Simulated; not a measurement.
# InGa2 (built on the sites of a database entry of YGa2): phonon inputs changed

Aim: a phonon run on InGa2 (built on the sites of a database entry of YGa2) at the usual settings, then tests of other inputs against it.

Program: an electronic-structure code. Level of theory: DFT PBEsol, scalar-relativistic, plane waves, PAW. Results are calculated unless marked as measured.

The structure was built from a prototype and need not be the compound's stable phase.

**1. Starting point**

Symmetry: P6/mmm, No. 191, hexagonal system. The conventional cell has a = 4.723 Å, b = 4.723 Å, c = 3.216 Å, α = 90.00°, β = 90.00°, γ = 120.00°. Nearest to In lie 12 Ga at 3.17 Å and 2 In at 3.22 Å. Nearest to Ga lie 3 Ga at 2.73 Å and 6 In at 3.17 Å. Farther neighbours are not listed.

**2. Linear response at the zone centre**

The cell comes from relaxations at this level that are not shown. The zone centre comes first: it holds the modes that light can see, as far as symmetry allows. No field response is asked, since the mesh shows no gap.

File input.yaml:

```yaml
crystal:
  lattice:
    - [4.7225845166, 0.0, 0.0]
    - [-2.3612922583, 4.0898781629, 0.0]
    - [0.0, 0.0, 3.2159696864]
  atoms:
    - { symbol: In, position: [0.0, 0.0, 0.0] }
    - { symbol: Ga, position: [0.3333333333, 0.6666666667, 0.5] }
    - { symbol: Ga, position: [0.6666666667, 0.3333333333, 0.5] }
kpoints:
  mp_grid: { grid: [12, 12, 12] }
hamiltonian:
  xc: pbesol
scf:
  occupations: { method: methfessel_paxton, width: 0.2 }
output:
  eigenvalues: true
phonons:
  method: dfpt
```

The run is started by

```sh
> dft run input.yaml --threads 8 --pin off --max-ram 14336MiB --backend cpu --events-out ev --progress --plain --runs-dir out
```

Numbers of over 12 decimals in the logs are rounded to 6 here.

The program printed:

```text
zone centre: on kpoints.mp_grid the ground state, and the responses unless they are solved on pairs of k-points, stand on 301 of the mesh's 1728 k-points, reduced under 4 symmetry operations, with k and −k counted as one. Each operation leaves every solved displacement unchanged or reverses it
Engine: dft, x86_64-unknown-linux-gnu
Pseudopotentials: kind: paw
Pseudopotential: In, paw, valence charge 13, recommended cutoff 420 eV (normal), In.paw
Pseudopotential: Ga, paw, valence charge 13, recommended cutoff 420 eV (normal), Ga.paw
Functional definition: PBEsol
  exchange = pbesol_x
  correlation = pbesol_c
Crystal: 3 atoms, lattice volume = 62.116 Å³
Basis set: ecut = 420 eV, 1217 PW (Γ), exchange–correlation on 64×64×48 points (8 copies of the dense FFT grid, shifted against one another)
Bands: 24, of which v1, the nominal top of the filled ones, is band 20 counted from 1 (19 counted from 0)
Symmetry: 24 space group operations
k-points: 301 of 1728 (irreducible under 4 space group operations, time reversal used)
Non-local potential: In, projectors of the file, l = 0: 2, l = 1: 2, l = 2: 2, l = 3: 2
Non-local potential: Ga, projectors of the file, l = 0: 2, l = 1: 2, l = 2: 3, l = 3: 1
PAW form: soft (Blöchl's): semilocal exchange-correlation on the pseudo side does not see the compensation charge
PAW frozen core: In, regenerated for the run's functional, and the local potential with it (the file was generated under x = pbe(κ = 0.804, μ = 0.219515), c = pbe(β = 0.066725))
PAW frozen core: Ga, regenerated for the run's functional, and the local potential with it (the file was generated under x = pbe(κ = 0.804, μ = 0.219515), c = pbe(β = 0.066725))
PAW one-centre angular grid: In, 590 points (default); XC on 64 Gauss nodes
PAW one-centre angular grid: Ga, 590 points (default); XC on 64 Gauss nodes
Initial density: superposition of atomic densities (neutral atoms: chi_scale 0, normalization atom), corrected by the library's trained network
Initial wavefunctions: pseudopotential atomic-orbital guess
Functional: x = pbesol(κ = 0.804, μ = 0.123457), c = pbesol(β = 0.046)
SCF iter   1: F=—  HF=-13011.651307 eV  |F-HF|=—  |Δ(HF+E_count)|=         —  Δρ=2.42e-3  dr2=3.71e-3  ethr=1.77e-3  ⟨swp⟩=5.2  Hψ=28303  notcnv=0
preconditioner: auto → Kerker (q_TF=auto, 2.525 Å⁻¹)  [metal: Δε(μ)=0.024 eV  Ē_g=15.566 eV  σ=0.200 eV  W_gap=0.10  n_scr=20 (ndim 8)  ℏωp=29.4 eV  f_vac=0.000  D(μ)=1.03/eV (n_scr^D=6)]
SCF iter   2: F=—  HF=-13011.647993 eV  |F-HF|=—  |Δ(HF+E_count)|=   3.31e-3  S|Δr|=    0.00e0  Δρ=1.27e-3  dr2=1.31e-3  ethr=9.51e-6  ⟨swp⟩=2.6  Hψ=15718  notcnv=0
SCF iter   3: F=—  HF=-13011.647615 eV  |F-HF|=—  |Δ(HF+E_count)|=   3.78e-4  S|Δr|=    0.00e0  Δρ=5.28e-4  dr2=3.29e-4  ethr=3.36e-6  ⟨swp⟩=2.3  Hψ=10267  notcnv=0
SCF iter   4: F=—  HF=-13011.647536 eV  |F-HF|=—  |Δ(HF+E_count)|=   7.90e-5  S|Δr|=    0.00e0  Δρ=2.35e-4  dr2=6.56e-5  ethr=8.45e-7  ⟨swp⟩=2.6  Hψ=13138  notcnv=0
SCF iter   5: F=—  HF=-13011.647519 eV  |F-HF|=—  |Δ(HF+E_count)|=   1.71e-5  S|Δr|=    0.00e0  Δρ=7.73e-5  dr2=3.06e-6  ethr=1.68e-7  ⟨swp⟩=2.0  Hψ=12987  notcnv=0
SCF iter   6: F=—  HF=-13011.647519 eV  |F-HF|=—  |Δ(HF+E_count)|=   2.31e-7  S|Δr|=    0.00e0  Δρ=4.76e-5  dr2=9.46e-7  ethr=7.84e-9  ⟨swp⟩=2.0  Hψ=13057  notcnv=0
SCF iter   7: F=—  HF=-13011.647519 eV  |F-HF|=—  |Δ(HF+E_count)|=   4.79e-7  S|Δr|=    0.00e0  Δρ=5.84e-6  dr2=2.80e-8  ethr=2.43e-9  ⟨swp⟩=2.0  Hψ=12465  notcnv=0
SCF iter   8: F=—  HF=-13011.647519 eV  |F-HF|=—  |Δ(HF+E_count)|=   1.21e-8  S|Δr|=    0.00e0  Δρ=3.19e-6  dr2=3.61e-9  ethr=7.19e-11  ⟨swp⟩=2.0  Hψ=13038  notcnv=0
SCF iter   9: F=—  HF=-13011.647519 eV  |F-HF|=—  |Δ(HF+E_count)|=   1.25e-9  S|Δr|=    0.00e0  Δρ=1.07e-6  dr2=4.11e-10  ethr=9.26e-12  ⟨swp⟩=2.4  Hψ=10867  notcnv=0
SCF iter  10: F=-13011.647519 eV  HF=-13011.647519 eV  |F-HF|=1.82e-12  |Δ(HF+E_count)|=  2.15e-10  S|Δr|=    0.00e0  Δρ=8.21e-8  dr2=3.45e-12  ethr=1.00e-12  ⟨swp⟩=5.5  Hψ=40554  notcnv=0
SCF 1 converged in 10 iterations: F = -13011.647519 eV  dr2 = 3.45e-12
  greatest PAW one-centre occupation: 0.994 electrons in one spin orbital (limit 2), on the Ga atom at site 2 (counted from 0), in its partial waves of l = 2
DFPT response loops at Γ: preconditioner auto → Kerker (q_TF=auto, 2.525 Å⁻¹) (partly filled bands, converged f_vac=0.000); β = 1.00, the filter's whole step (`scf.mixing.beta` (0.50) is not read by the response loops under this deck's `scf.mixing.preconditioner`; to damp them name `kerker` or `kerker_dos`, under which they read `scf.mixing.beta`, and type it under 1.00, their step now; both keys bind the ground state too); Broyden in place of MSR1
SCF converged after 10 iterations
Stability not checked: this state was not tested for a lower state beside it, because cold or Methfessel-Paxton smearing, or corrected tetrahedra, fill the levels in a way that the test cannot read (fill_not_monotonic; see scf.lower_state_search)
Free energy (F): -13011.647519 eV
Harris-Foulkes:  -13011.647519 eV  (|F-HF|=1.82e-12)
Internal energy: -13011.648111 eV  (E = F + TS)
E sigma→0 (E₀):  -13011.647667 eV
Entropy (-TS):   0.000593 eV (0.198 meV/atom)
Fermi energy:    10.174176 eV
--- Per-component energies (eV) ---
  E_band       = -83.523984
  E_kinetic    = 472.238786
  E_local      = -4660.172544  (includes V_loc(G=0)·N_el)
  E_nonlocal   = 1213.741957
  E_hartree    = 2108.642642
  E_xc         = -352.461306
  E_vxc        = -217.948419  (∫ρ·V_xc dr)
  E_paw        = -7973.124029  (= ΣΔE_a)
  E_vpaw       = -1108.668965  (= ΣTr[D̂ρ^β])
  E_aug_tail   = -0.000165  (compensation charges beyond the density's cutoff)
  E_ewald      = -3822.475311
  E_core_change = 1.961858  (= ΣΔE_core)
  E_smearing   = 0.000593  (= −TS)
  E_closure    = -0.000000  (closes the sum)
  Σ components = -13011.647519   (vs F -13011.647519, Δ=0.00e0)
--- Band table (eV; the first three rows and the last of 301) ---
  k-point 0: bands = [... 16 lower, 7.9280, 8.6183, 9.2434, 9.2434, 9.4816, 9.4816, 13.5377, 17.1834]
  k-point 1: bands = [... 16 lower, 8.0194, 8.6415, 9.3228, 9.3228, 9.6044, 9.6044, 12.4891, 18.4642]
  k-point 2: bands = [... 16 lower, 8.2943, 8.5727, 9.5544, 9.5544, 9.9688, 9.9688, 10.9415, 17.7347]
  k-point 300: bands = [... 16 lower, 6.0438, 6.1769, 7.2817, 8.2499, 8.7592, 13.1970, 14.1267, 14.9323]
--- Phonons (Γ-DFPT): 4 representative perturbations + reference, on 301 of 1728 k-points (Σ response iterations 13) ---
  k mesh reduced under 4 symmetry operations, with k and −k counted as one. Each operation leaves every solved displacement unchanged or reverses it
  ASR residual: 6.301e-5 → 0.000e0 eV/Å²; symmetrization residual: 4.754e-6 eV/Å²
  ASR residual per site (eV/Å²): 6.30e-5 1.28e-5 1.28e-5
  Γ frequencies (cm⁻¹): 0.00 0.00 0.00 18.77 66.62 102.55 102.55 148.00 148.00
  non-analytic LO–TO correction: not included (Born effective charges unavailable; polar crystals: no LO–TO splitting at Γ)
```

The job ended after 35 s (8 threads of AMD EPYC 7R13 (Zen 3), shared host; peak memory 1.8 GiB; 4 min of CPU time).

Reading the cycles: dr2 is the Hartree energy of the density residual (eV), the measure of convergence; HF is the Harris–Foulkes estimate of the energy, which meets the free energy F at convergence.

This step gave:

- volume per atom: 20.71 Å³
- gap on the k-mesh: 0 eV
- sum-rule residual before enforcement: 6.30e-5 eV/Å²
- point group: 6/mmm
- highest optical mode at the zone centre (no LO-TO term): 148 cm⁻¹
- lowest optical zone-centre mode: 18.77 cm⁻¹

Patterns of degenerate modes are one choice out of their space. Modes at Γ, with each element's share of the kinetic energy:

```csv
mode,frequency (cm⁻¹),symmetry,In %,Ga %
1,0.0,acoustic,45,55
2,0.0,acoustic,45,55
3,0.0,acoustic,45,55
4,18.8,B1g,0,100
5,66.6,A2u,55,45
6,102.5,E1u,55,45
7,102.5,E1u,55,45
8,148.0,E2g,0,100
9,148.0,E2g,0,100
```

Displacements in mode 4 (18.8 cm⁻¹), the largest set to 1:
```
In1  0.00  0.00  0.00
Ga2  0.00  0.00 -1.00
Ga3  0.00  0.00  1.00
```

Displacements in mode 8 (148.0 cm⁻¹), the largest set to 1:
```
In1  0.00  0.00  0.00
Ga2  1.00 -0.04  0.00
Ga3 -1.00  0.04  0.00
```

Before it was imposed, the acoustic sum rule was missed by 6.3e-5 eV/Å². Small misses are needed for a sound result but don't prove that mesh and cutoff are converged. The lowest optical mode is real, 18.8 cm⁻¹.

**3. Phonons on a q mesh**

Stability and thermal properties need the whole zone. Linear response on a 3×3×4 q mesh gives force constants as far as a supercell of that size would.

input.yaml: that of step 2 with these lines changed.

```diff
@@ -19 +19,9 @@
   method: dfpt
+  qmesh: [3, 3, 4]
+  temperatures: { t_max: 1000, t_step: 50 }
+  qpath:
+    path:
+      - [[0.0, 0.0, 0.0], [0.5, 0.0, 0.0], [0.33333333, 0.33333333, 0.0], [0.0, 0.0, 0.0], [0.0, 0.0, 0.5], [0.5, 0.0, 0.5], [0.33333333, 0.33333333, 0.5], [0.0, 0.0, 0.5]]
+      - [[0.5, 0.0, 0.5], [0.5, 0.0, 0.0]]
+      - [[0.33333333, 0.33333333, 0.5], [0.33333333, 0.33333333, 0.0]]
+    npoints: 10
```

The program printed:

```text
[...]
Crystal: 3 atoms, lattice volume = 62.116 Å³
Basis set: ecut = 420 eV, 1217 PW (Γ), exchange–correlation on 64×64×48 points (8 copies of the dense FFT grid, shifted against one another)
Bands: 24, of which v1, the nominal top of the filled ones, is band 20 counted from 1 (19 counted from 0)
Symmetry: 24 space group operations
k-points: 133 of 1728
[...]
SCF iter   1: F=—  HF=-13011.651312 eV  |F-HF|=—  |Δ(HF+E_count)|=         —  Δρ=2.42e-3  dr2=3.71e-3  ethr=1.77e-3  ⟨swp⟩=5.2  Hψ=12520  notcnv=0
[...]
SCF iter  10: F=-13011.647519 eV  HF=-13011.647519 eV  |F-HF|=9.09e-12  |Δ(HF+E_count)|=  2.20e-10  S|Δr|=    0.00e0  Δρ=8.19e-8  dr2=3.45e-12  ethr=1.00e-12  ⟨swp⟩=5.4  Hψ=17830  notcnv=0
SCF 1 converged in 10 iterations: F = -13011.647519 eV  dr2 = 3.45e-12
[...]
phonons: the bands overlap, so this run is a metal and interpolates without the dipole-dipole term. If the crystal is really an insulator or semiconductor, its LO-TO splitting is missing
NSCF: frozen V_eff on 133 k-points
[...]
DFPT response loops at q = (0, 0, 0) (fractional): preconditioner auto → Kerker (q_TF=auto, 2.525 Å⁻¹) (partly filled bands, converged f_vac=0.000); β = 1.00, the filter's whole step (`scf.mixing.beta` (0.50) is not read by the response loops under this deck's `scf.mixing.preconditioner`; to damp them name `kerker` or `kerker_dos`, under which they read `scf.mixing.beta`, and type it under 1.00, their step now; both keys bind the ground state too); Broyden in place of MSR1
[...]
SCF converged after 10 iterations
[...]
Free energy (F): -13011.647519 eV
[...]
Internal energy: -13011.648111 eV  (E = F + TS)
E sigma→0 (E₀):  -13011.647667 eV
Entropy (-TS):   0.000593 eV (0.198 meV/atom)
Fermi energy:    10.174176 eV
[...]
--- Band table (eV; the first three rows and the last of 133) ---
  k-point 0: bands = [... 16 lower, 7.9280, 8.6183, 9.2434, 9.2434, 9.4816, 9.4816, 13.5377, 17.1834]
  k-point 1: bands = [... 16 lower, 8.0194, 8.6415, 9.3228, 9.3228, 9.6044, 9.6044, 12.4891, 18.4642]
  k-point 2: bands = [... 16 lower, 8.2943, 8.5727, 9.5544, 9.5544, 9.9688, 9.9688, 10.9415, 17.7347]
  k-point 132: bands = [... 16 lower, 5.3024, 6.5165, 7.0156, 7.7329, 7.7329, 14.2770, 15.2716, 15.2716]
--- Phonons (Γ-DFPT): 4 representative perturbations + reference (Σ response iterations 13) ---
  ASR residual: 6.302e-5 → 0.000e0 eV/Å²; symmetrization residual: 2.678e-6 eV/Å²
  ASR residual per site (eV/Å²): 6.30e-5 1.27e-5 1.27e-5
  Γ frequencies (cm⁻¹): 0.00 0.00 0.00 18.77 66.62 102.55 102.55 148.00 148.00
--- Phonons (arbitrary-q DFPT): 9 irreducible q on the 3×3×4 mesh ---
  q = [0.0000, 0.0000, 0.0000] (star 1, of the zone-centre solve; hermiticity 1.57e-6, symmetrization 1.42e-11): -0.00 0.00 0.00 18.77 66.62 102.55 102.55 148.00 148.00
  q = [0.0000, 0.0000, 0.2500] (star 2, 4 solved perturbations in 1488 linear systems a pass and spin channel, the states on 516 of 1728 k-point pairs; hermiticity 1.11e-6, symmetrization 7.51e-12): 3.87 28.33 28.33 58.07 87.56 87.56 94.78 142.67 142.67
[...]
q = [0.0000, 0.3333, 0.0000] (star 6, 6 solved perturbations on 546 of 1728 k-point pairs; hermiticity 2.34e-6, symmetrization 1.29e-8): 11.24 26.91 31.60 58.47 64.31 70.76 78.07 135.86 163.41
[...]
sum rule: each row above includes the acoustic sum rule's correction from the zone centre's row sums; it moved no ω² by more than (0.39 cm⁻¹)²
  mesh force constants: q→R imaginary residual 1.14e-16; ASR residual 6.302e-5 → 0.000e0 eV/Å²; symmetrization residual 5.329e-15 eV/Å²
  interpolated dispersion: 93 rows × 9 modes
  density of states and harmonic sums: on the 15×15×20 q-mesh, interpolated from the force constants of a 3×3×4 supercell (no non-analytic term)
  largest difference from the sums on the solved wave vectors: F 1.03e-1 eV, S 1.29e-4 and C_V 2.58e-5 eV/K
  zero-point energy: 0.041845 eV/cell   skipped modes (ω ≤ 0): 175, of them read as no rigid motion or as one in doubt: 172 (6.164e-1 modes/cell left out, lowest -42.43 cm⁻¹)   left out of the sums: 6.86e-2 of the cell's modes: C_V's classical limit lies that fraction below 3 k_B per atom; for a crystal, a wire or a layer, F and S can be off by more, and a phonons.interpolated_qmesh denser along its periods is the remedy for the sampling
```

Elapsed: 8.6 min, on 8 threads; peak memory 3.7 GiB; 63 min of CPU time.

Numbers from this step:

* lowest frequency on the path: -42.47 cm⁻¹
* highest frequency on the path or at a solved wavevector: 171.7 cm⁻¹
* lowest mode on the q mesh (acoustic modes at Γ apart): -38.91 cm⁻¹

Frequencies (cm⁻¹) solved at each irreducible wavevector; negative means imaginary. Frequencies by wavevector, by row:

```csv
q in reciprocal lattice units,star,mode 1,mode 2,mode 3,mode 4,mode 5,mode 6,mode 7,mode 8,mode 9
0 0 0,1,0,0,0,18.8,66.6,102.5,102.5,148,148
0 0 0.25,2,3.9,28.3,28.3,58.1,87.6,87.6,94.8,142.7,142.7
0 0 -0.5,1,14.1,55.9,55.9,60.1,60.1,77.2,120,142.5,142.5
0 0.3333 0,6,11.2,26.9,31.6,58.5,64.3,70.8,78.1,135.9,163.4
0 0.3333 0.25,12,-4.4,28.2,35.2,64.6,68.7,84.8,97.5,138.8,154.3
0 0.3333 -0.5,6,-32,31.9,52.4,60.7,61.9,98.5,112.2,145.7,146.9
0.3333 0.3333 0,2,25.8,43.1,43.1,47.1,47.1,48.9,125.4,125.4,159.5
0.3333 0.3333 0.25,4,-10.5,-10.5,41.2,66.1,66.1,82.3,118.5,118.5,158.5
0.3333 0.3333 -0.5,2,-38.9,-38.9,45.8,86.6,86.6,99.9,107.1,107.1,171.7
```

Symmetry leaves 9 wavevectors to solve. The lowest mode among them, the acoustic zeros apart, lies at q = (0.333, 0.333, -0.5) and is imaginary, 38.9i cm⁻¹, so the energy falls along it. Between them the interpolated path dips to 42i cm⁻¹.

(Continued in part 2 of 2.)

[Logs are printed without paths, hosts, clocks, repeated set-up lines and the standing remarks that a program may print on its own settings, such as how far it seeks lower states.]

[Hosts, paths, dates, database ids (printed as entryN), source tags and the programs' standing remarks are cut or masked in the printed files.]
